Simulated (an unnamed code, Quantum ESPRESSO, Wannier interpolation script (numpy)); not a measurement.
# 1 ML V on Ta(110), 1 substrate layers: intrinsic Hall effects, part 2 of 2

Wanted: a Wannier model of 1 ML V on Ta(110), 1 substrate layers with spin–orbit coupling, checked against the run, and its Hall response.

unnamed code; PBE, plane waves, spinors with spin–orbit coupling; Wannier interpolation.

So far. Step 2 (Self-consistent run): The run ends ferromagnetic, in the typed pattern. Step 3 (The Wannier set): The run wrote the overlaps, projections and energies for the next step.

## (4) Berry-phase sums

Level of this step: Wannier interpolation of PBE plane-wave DFT on spinors with spin-orbit coupling, norm-conserving fully relativistic potentials; rigid bands, intrinsic parts; majority spin along the axis (Wannier interpolation script (numpy)).

Now the model is summed over the zone. Several meshes show the convergence; the finer ones use the symmetry of the state to skip equivalent points.

A script picks the subspace from the projections, lowers the spread by a short descent, and takes spin and orbital operators from the orthonormalised projections. Pairs of states closer than 0.02 eV are damped in the spin and orbital sums (the key broadening serves the optics alone). Meshes are rounded to multiples of the Wannier mesh, and the results are averaged over the point group, which imposes its zeros and equalities. The tops of the windows are set anew from the energies on the Wannier mesh. The cell holds 16.2 Å along the normal, vacuum included. Logs give S/cm of that cell; tables and results give the sheet's conductance, and components with a current or field along the normal have no meaning. The axis is that of the majority spin, which the programs print as a positive magnetization.

The input, berry.in:

```
seed = w
model = projections
fermi_energy = 1.63735
temperature = 100
threads = 2
electrons = 10
moments = -0.000 -0.000 -0.028  -0.000 0.000 1.345
meshes = 45 45 1  95 95 1  145 145 1
reduce_mesh = true
outer_window = -4.96 39.59
frozen_window = -4.96 4.64
subspace_iterations = 15
spread_steps = 150
start = atomic
broadening = 0.1
plane = -0.5 -0.5 -0.0  1 0 0  0 1 0
plane_points = 61
node_window = 0.2
node_mesh = 14
tight_binding_limit = true
bands_file = bands.tsv
path = 0 0 0  0.5 -0.5 0  0.62500005 -0.37499995 0  0.37499995 0.37499995 0  0 0 0  0.5 0 0
check_window = 1.5
```

Launch:

```
$ python berry.py berry.in
```

What it wrote:

```text
Wannier interpolation of Berry-phase quantities

 bands 186, functions 36, k-points 25 (5 5 1), neighbours 8
 states in the outer window: 145 to 168; frozen: 18 to 22
 subspace: Omega_I = 33.8614 A^2 after 15 iterations; least singular value of the projections 6.07e-02; spread descent 53 steps; share on the trial orbitals 0.9599
 total spread 47.3161 A^2
   n      centre (A)                     spread (A^2)
   1    0.0000    0.0000    7.7916     1.3603
   2    0.0000    0.0000    7.7906     1.3543
   3    0.0000    0.0000    5.7153     1.5123
   4    0.0000    0.0000    5.6974     1.5171
   5    0.0000    0.0000    6.4345     1.7801
   6    0.0000    0.0000    6.4373     1.7684
[...]
sums are averaged over 4 operations of the point group (2 with time reversal)
 Fermi level of the model for 10 electrons at 100 K: 1.6077 eV (-30 meV from the typed one)

 bands on the path within 1.5 eV of the Fermi level: miss against the run's own, r.m.s. 10.8 meV, largest 57 meV (1525 levels)
 model ready after 10 s

 anomalous Hall conductivity at the Fermi level (S/cm)
   mesh            T = 0: yz          zx          xy    |  T: yz          zx          xy       seconds   points summed
   45   45    1          0.0         0.0      -184.7  |         0.0         0.0      -232.0       2.5      2025
   95   95    1          0.0         0.0      -262.4  |         0.0         0.0      -154.0       3.0      2500
  145  145    1          0.0         0.0      -231.5  |         0.0         0.0      -253.7       6.7      5625
 mesh 45 45 1: spin Hall z:xy x:yz y:zx    -163.2      -3.0      -9.2; orbital    1480.1      -7.4    1046.5; Nernst   0.000   0.000   0.833
 mesh 95 95 1: spin Hall z:xy x:yz y:zx    -155.1      -2.8      -9.5; orbital    1478.4      -6.4    1041.8; Nernst   0.000   0.000   1.346
 mesh 145 145 1: spin Hall z:xy x:yz y:zx    -153.2      -2.9      -9.6; orbital    1480.1      -6.2    1043.2; Nernst   0.000   0.000   0.414
 without the off-diagonal position elements, mesh 95 95 1, at T:         0.0         0.0      -150.4
 largest part removed by the averaging on the shifted mesh 45 45 1 (noise of model and mesh): ahc 1, shc 4, ohc 77

 at the Fermi level, T = 100 K: states below 10.000, density of states 2.801 /eV a cell
 anomalous Nernst conductivity yz zx xy (A/(m K)):     0.000     0.000     0.414
 plasma energies xx yy zz (eV):    2.824    2.137    0.000
 spin moment of the model (muB):    0.000    0.000    1.717
 orbital moment about the atoms (muB):   0.0000   0.0000  -0.0239
 spin Hall conductivity ((hbar/e) S/cm); rows current, columns field
   x         0.0        0.0        0.0
             0.0        0.0       -2.9
             0.0       57.0        0.0
   y         0.0        0.0        3.7
             0.0        0.0        0.0
            -9.6        0.0        0.0
   z         0.0     -153.2        0.0
           164.3        0.0        0.0
             0.0        0.0        0.0
 orbital (atom-centred) Hall conductivity ((hbar/e) S/cm); rows current, columns field
   x         0.0        0.0        0.0
             0.0        0.0       -6.2
             0.0    -1193.7        0.0
   y         0.0        0.0      170.7
             0.0        0.0        0.0
          1043.2        0.0        0.0
   z         0.0     1480.1        0.0
         -1555.8        0.0        0.0
             0.0        0.0        0.0
 Berry curvature dipole D_ab:   0.0000   0.0053   0.0000  -0.0048   0.0000   0.0000   0.0000   0.0000   0.0000

[...]
curvature map on 61 x 61 points: largest |Omega| x y z (A^2)       28.7       16.1      314.6

 touching points of neighbouring bands within 0.2 eV: 0 found (0 s; the search isn't exhaustive)
    k (fractional)              lower band  E-EF (eV)  Chern number

 done after 27 s
```

It took 27 s on 2 threads of Arm Neoverse V2, shared host; peak memory 0.55 GiB.

Counting electrons on the dense mesh moves the Fermi energy by -30 meV from the typed one; the mesh and smearing of the self-consistent run and the miss of the model all enter. All sums of the script use the moved value.

The model follows the run's bands within 1.5 eV of the Fermi energy to 11 meV r.m.s. and 57 meV at worst, inside the 50 and 400 meV that were set as limits.

Wannier model against the run's bands. Electronic bands along the path, in eV, zero at the Fermi level of the self-consistent run; # counts the bands kept:

```csv
point,#7,#8,#9,#10,#11,#12,#13,#14
Γ,-1.01,-0.59,-0.49,-0.32,0.01,0.36,0.42,0.54
0.47 of the way,-0.75,-0.61,-0.39,-0.27,-0.23,0.39,0.59,0.65
Y,-1.07,-0.32,-0.14,0.63,0.71,1.56,1.82,1.94
0.47 of the way,-1.17,-0.35,-0.29,0.52,0.72,1.08,1.58,1.86
C0,-1.35,-0.58,-0.56,0.06,0.60,0.70,0.93,1.29
0.53 of the way,-0.87,-0.48,-0.30,0.09,0.64,0.70,0.71,1.20
Σ0,-1.35,-0.58,-0.56,0.06,0.60,0.70,0.93,1.29
0.47 of the way,-1.23,-1.05,-0.83,-0.80,-0.03,0.18,0.36,0.74
Γ,-1.01,-0.59,-0.49,-0.32,0.01,0.36,0.42,0.54
0.47 of the way,-0.96,-0.83,-0.78,-0.66,0.11,0.25,0.42,0.60
S,-0.87,-0.49,-0.28,0.10,0.66,0.71,0.72,1.17
```

The same for DFT:

```csv
point,#7,#8,#9,#10,#11,#12,#13,#14
Γ,-1.01,-0.59,-0.49,-0.32,0.01,0.36,0.42,0.54
Y,-1.05,-0.31,-0.13,0.63,0.72,1.58,1.82,1.93
C0,-1.35,-0.58,-0.56,0.06,0.59,0.70,0.93,1.29
Σ0,-1.35,-0.58,-0.56,0.06,0.59,0.70,0.93,1.29
Γ,-1.01,-0.59,-0.49,-0.32,0.01,0.36,0.42,0.54
S,-0.87,-0.49,-0.33,0.07,0.64,0.65,0.71,1.18
```

On the meshes from coarse to fine the Hall conductance at 100 K reads -0.971, -0.645 and -1.062 e²/h. The last step changes it by about 39 %, so the sum is not converged.

On the meshes from coarse to fine the spin Hall component z:xy at 100 K reads -0.683, -0.650 and -0.642 (hbar/e) e²/h. The last step changes it by about 1 %, so at the Fermi energy the sum has settled for this model.

T = 100 K, mesh [145, 145, 1]. Table of anomalous Hall conductivity, xy by shift of the Fermi energy, zero at the neutral filling:

```csv
shift of the Fermi energy (eV),"anomalous Hall conductivity, xy (e²/h)"
-1.50,-0.429
-1.40,0.755
-1.35,0.971
-1.25,1.16
-1.20,1.35
-1.10,0.871
-1.00,0.876
-0.95,0.248
-0.85,1.43
-0.75,1.61
-0.70,0.911
-0.60,0.228
-0.55,-0.113
-0.45,0.314
-0.35,-0.222
-0.30,1.07
-0.20,0.58
-0.10,-0.604
-0.05,-0.906
0.00,-1.06
0.05,-1.62
0.10,-0.291
0.20,-0.555
0.30,-1.28
0.35,-1.65
0.45,-1.75
0.55,-1.11
0.60,-0.499
0.70,-1.83
0.75,-2.14
0.85,-0.312
0.95,0.206
1.00,0.329
1.10,0.395
1.20,0.351
1.25,-0.874
1.35,-1.64
1.40,-1.59
1.50,-1.08
```

T = 100 K, mesh [145, 145, 1]. Table of spin Hall conductivity, z:xy by shift of the Fermi energy, zero at the neutral filling:

```csv
shift of the Fermi energy (eV),"spin Hall conductivity, z:xy ((hbar/e) e²/h)"
-1.50,0.354
-1.40,0.466
-1.30,0.201
-1.20,0.321
-1.10,-0.052
-1.00,-0.383
-0.90,-0.319
-0.80,0.193
-0.65,-0.006
-0.55,-0.132
-0.45,-0.348
-0.35,-0.492
-0.25,-1.62
-0.15,-0.286
-0.05,-0.214
0.00,-0.642
0.05,-1.27
0.15,-0.679
0.25,-0.253
0.35,-0.074
0.45,-0.735
0.55,-1.52
0.65,-0.759
0.80,-1.93
0.90,-1.06
1.00,-0.949
1.10,-0.723
1.20,-0.903
1.30,-0.981
1.40,-0.668
1.50,-0.712
```

Sign(Ω) log10(1 + |Ω|/Å²), Ω along z of the filled states over k along [1.0, 0.0, 0.0] and k along [0.0, 1.0, 0.0].

Ten even steps from '_' (-1.16) to '@' (1.85), each cell a mean:
```
------------====--++**++==------==--====--==++==------------
------------==------++##++==------------++**%%==------------
----==----------------****==----------__..**++--------------
--------::--==::::----==++====----::..__..----::::----------
----==----++==::::::::--========------::::------::::--------
==------::::--==++++++--======----------==----------++%%**++
--------::..--++**%%##**======----------====--::::::++++++--
++##------::--++##@@@@**++========--------====--..____::==++
++**##**++------++****##::==++========--------==::..------==
--====++++==========++::--==============------====::--------
--------============++++==------====++==--------==----------
==----------==----==========------==++++==----------------==
--------::----------==============--==++====----======------
==------__..----------======++++====######++------==****++==
====::____..--==--------==========**##@@@@##++::::------++++
--++++++::::::--====--------------==**##%%**++--..::--------
++**%%++----------====----------------++++++==--::--------==
--------::::----::::::--====----------::::::::==++----==----
----------::::--::..__..::------======--::::::==------------
--------------++**....------------++**----------------==----
------------==%%**++--------------==**++------==----==------
--------------++--==++==------==----==++==--====------------
```
Columns: k along [1.0, 0.0, 0.0] from -0.5 to 0.5; rows upwards: k along [0.0, 1.0, 0.0] from -0.5 to 0.5.

## (5) A variant

The frozen window is ended under the Fermi energy on purpose, to show what it protects.

The input, berry.in:

```
seed = w
model = projections
fermi_energy = 1.63735
temperature = 100
threads = 2
electrons = 10
moments = -0.000 -0.000 -0.028  -0.000 0.000 1.345
meshes = 45 45 1  95 95 1
reduce_mesh = true
outer_window = -4.96 39.59
subspace_iterations = 15
spread_steps = 150
start = atomic
broadening = 0.1
frozen_window = -4.96 1.14
bands_file = bands.tsv
path = 0 0 0  0.5 -0.5 0  0.62500005 -0.37499995 0  0.37499995 0.37499995 0  0 0 0  0.5 0 0
check_window = 1.5
```

Launch:

```
$ python berry.py berry.in
```

What it wrote:

```text
Wannier interpolation of Berry-phase quantities

 bands 186, functions 36, k-points 25 (5 5 1), neighbours 8
 states in the outer window: 145 to 168; frozen: 7 to 10
 subspace: Omega_I = 31.7893 A^2 after 15 iterations; least singular value of the projections 6.07e-02; spread descent 65 steps; share on the trial orbitals 0.9532
 total spread 44.6262 A^2
   n      centre (A)                     spread (A^2)
   1    0.0000    0.0000    7.7695     1.3402
   2    0.0000    0.0000    7.7653     1.3388
   3    0.0000    0.0000    5.7318     1.3099
   4    0.0000    0.0000    5.7184     1.3226
   5    0.0000    0.0000    6.4218     1.6984
   6    0.0000    0.0000    6.4248     1.6574
[...]
sums are averaged over 4 operations of the point group (2 with time reversal)
 Fermi level of the model for 10 electrons at 100 K: 1.8590 eV (+222 meV from the typed one)

 bands on the path within 1.5 eV of the Fermi level: miss against the run's own, r.m.s. 121.6 meV, largest 602 meV (1460 levels)
 model ready after 9 s

 anomalous Hall conductivity at the Fermi level (S/cm)
   mesh            T = 0: yz          zx          xy    |  T: yz          zx          xy       seconds   points summed
   45   45    1          0.0         0.0        27.7  |         0.0         0.0        20.2       2.5      2025
   95   95    1          0.0         0.0        28.4  |         0.0         0.0        25.3       3.0      2500
 mesh 45 45 1: spin Hall z:xy x:yz y:zx    -163.2     -10.8       1.0; orbital    1411.7     -51.9     599.2; Nernst   0.000   0.000   0.423
 mesh 95 95 1: spin Hall z:xy x:yz y:zx    -161.7     -10.8       1.9; orbital    1413.8     -55.7     568.8; Nernst   0.000   0.000   0.261
 largest part removed by the averaging on the shifted mesh 45 45 1 (noise of model and mesh): ahc 1, shc 7, ohc 11

 at the Fermi level, T = 100 K: states below 10.004, density of states 2.079 /eV a cell
 anomalous Nernst conductivity yz zx xy (A/(m K)):     0.000     0.000     0.261
 plasma energies xx yy zz (eV):    2.006    2.211    0.000
 spin moment of the model (muB):    0.000    0.000    2.077
 orbital moment about the atoms (muB):   0.0000   0.0000  -0.0243
 spin Hall conductivity ((hbar/e) S/cm); rows current, columns field
   x         0.0        0.0        0.0
             0.0        0.0      -10.8
             0.0       75.4        0.0
   y         0.0        0.0       -1.1
             0.0        0.0        0.0
             1.9        0.0        0.0
   z         0.0     -161.7        0.0
           189.5        0.0        0.0
             0.0        0.0        0.0
 orbital (atom-centred) Hall conductivity ((hbar/e) S/cm); rows current, columns field
   x         0.0        0.0        0.0
             0.0        0.0      -55.7
             0.0     -942.3        0.0
   y         0.0        0.0      114.7
             0.0        0.0        0.0
           568.8        0.0        0.0
   z         0.0     1413.8        0.0
         -1192.7        0.0        0.0
             0.0        0.0        0.0
 Berry curvature dipole D_ab:   0.0000   0.0017   0.0000   0.0086   0.0000   0.0000   0.0000   0.0000   0.0000

[...]
done after 15 s
```

Elapsed: 15 s, on 2 threads; peak memory 0.55 GiB.

This step gave:

- gauge-invariant spread: 31.79 Å²
- miss along the path near the Fermi energy, r.m.s.: 0.1216 eV
- miss along the path near the Fermi energy, largest: 0.6023 eV
- total spread: 44.63 Å²

The miss along the path goes from 11 to 122 meV r.m.s. This model isn't held to the run's states at the Fermi energy, so its sums don't count.

## (6) A changed input

One choice of the model is changed to see whether the results hang on it: a long subspace iteration.

Changes to berry.in since step 5:

```diff
@@ -10,3 +10,3 @@
 outer_window = -4.96 39.59
-subspace_iterations = 15
+frozen_window = -4.96 4.64
 spread_steps = 150
@@ -14,3 +14,3 @@
 broadening = 0.1
-frozen_window = -4.96 1.14
+subspace_iterations = 120
 bands_file = bands.tsv
```

Launch:

```
$ python berry.py berry.in
```

What it wrote:

```text
Wannier interpolation of Berry-phase quantities

 bands 186, functions 36, k-points 25 (5 5 1), neighbours 8
 states in the outer window: 145 to 168; frozen: 18 to 22
 subspace: Omega_I = 33.3803 A^2 after 120 iterations; least singular value of the projections 5.90e-02; spread descent 150 steps; share on the trial orbitals 0.9431
 total spread 44.0819 A^2
   n      centre (A)                     spread (A^2)
   1    0.0013   -0.0127    7.9120     1.3025
   2    0.0013   -0.0252    7.8910     1.2909
   3    0.0019   -0.0026    5.7897     1.5184
   4    0.0008   -0.0090    5.7560     1.5209
   5   -0.0040    0.0000    6.4336     1.7088
   6   -0.0018    0.0000    6.4473     1.6872
[...]
sums are averaged over 4 operations of the point group (2 with time reversal)
 Fermi level of the model for 10 electrons at 100 K: 1.6097 eV (-28 meV from the typed one)

 bands on the path within 1.5 eV of the Fermi level: miss against the run's own, r.m.s. 9.7 meV, largest 48 meV (1522 levels)
 model ready after 39 s

 anomalous Hall conductivity at the Fermi level (S/cm)
   mesh            T = 0: yz          zx          xy    |  T: yz          zx          xy       seconds   points summed
   45   45    1          0.0         0.0      -273.6  |         0.0         0.0      -289.5       2.4      2025
   95   95    1          0.0         0.0      -265.6  |         0.0         0.0      -302.3       3.0      2500
 mesh 45 45 1: spin Hall z:xy x:yz y:zx    -154.4      -3.1     -10.0; orbital    1465.3      41.5    1045.4; Nernst   0.000   0.000   0.549
 mesh 95 95 1: spin Hall z:xy x:yz y:zx    -148.3      -3.0      -9.5; orbital    1462.0      41.9    1054.3; Nernst   0.000   0.000   0.473
 largest part removed by the averaging on the shifted mesh 45 45 1 (noise of model and mesh): ahc 0, shc 4, ohc 25

 at the Fermi level, T = 100 K: states below 10.001, density of states 2.808 /eV a cell
 anomalous Nernst conductivity yz zx xy (A/(m K)):     0.000     0.000     0.473
 plasma energies xx yy zz (eV):    2.859    2.139    0.000
 spin moment of the model (muB):    0.000    0.000    1.715
 orbital moment about the atoms (muB):   0.0000   0.0000  -0.0238
 spin Hall conductivity ((hbar/e) S/cm); rows current, columns field
   x         0.0        0.0        0.0
             0.0        0.0       -3.0
             0.0       55.4        0.0
   y         0.0        0.0        4.8
             0.0        0.0        0.0
            -9.5        0.0        0.0
   z         0.0     -148.3        0.0
           165.1        0.0        0.0
             0.0        0.0        0.0
 orbital (atom-centred) Hall conductivity ((hbar/e) S/cm); rows current, columns field
   x         0.0        0.0        0.0
             0.0        0.0       41.9
             0.0    -1203.3        0.0
   y         0.0        0.0      144.5
             0.0        0.0        0.0
          1054.3        0.0        0.0
   z         0.0     1462.0        0.0
         -1574.3        0.0        0.0
             0.0        0.0        0.0
 Berry curvature dipole D_ab:   0.0000   0.0168   0.0000  -0.0032   0.0000   0.0000   0.0000   0.0000   0.0000

[...]
done after 44 s
```

Run time: 45 s. Hardware: 2 threads; peak memory 0.55 GiB; 50 s of CPU time.

Read from the output:

```
gauge-invariant spread                             : 33.38 Å²
miss along the path near the Fermi energy, r.m.s.  : 0.009656 eV
miss along the path near the Fermi energy, largest : 0.04800 eV
total spread                                       : 44.08 Å²
```

On the same mesh the Hall value goes from -0.645 to -1.27 e²/h, a change of 96 %, on a mesh that isn't converged, so noise and choice aren't told apart. The Nernst value goes from 2.2 to 0.77 nA/K.

## (7) Outcome

| Property | Result |
| --- | --- |
| state | ferromagnetic |
| anomalous Hall conductivity at 100 K, σ_xy | -1.062 e²/h |
| anomalous Nernst conductivity at 100 K | 0.67 nA/K, in doubt |
| spin Hall conductivity z:xy (spin:current,field) at 100 K | -0.642 (hbar/e) e²/h |
| Wannier functions | 36, miss along the path 11 meV r.m.s. near the Fermi energy |

**Reading.** At 100 K the intrinsic Hall conductivity of the sheet is -1.06 e²/h (in doubt, see below). The spin Hall conductivity z:xy is -0.642 (hbar/e) e²/h. In doubt: the Hall value (not converged in the mesh) and the Nernst value (not converged in the mesh). A shift of the Fermi energy by ±0.1 eV moves the largest component between -1.62 and -0.291 e²/h, so doping, disorder or another functional can change it much. The curvature is concentrated in small spots (up to 315 Å² on the map), which is why the sums need dense meshes. In the results only the spin Hall component with the spin along the moments is given; where spin–orbit splittings are small, it also hangs on the damping of close pairs (0.02 eV here). Only the intrinsic part is computed; wherever there are carriers, scattering adds side-jump and skew parts of either sign. The typed magnetic state was kept; it was not shown to be the lowest, and a real sample may order otherwise. The atoms were not relaxed.

[Logs and program files are shortened in this print: banners, set-up blocks, solver, clock and traceback lines can be left out without a mark of their own.]

[Logs are printed without paths, hosts, clocks, repeated set-up lines and the standing remarks that a program may print on its own settings, such as how far it seeks lower states.]

[Hosts, paths, dates, database ids (printed as entryN), source tags and the programs' standing remarks are cut or masked in the printed files.]

[Where a cell is said to come from a database of computed structures, the database is the Materials Project.]

[Lattice constants of own cells that a recipe calls measured were typed without a cited source.]

[This study's Quantum ESPRESSO runs used version 7.5.]
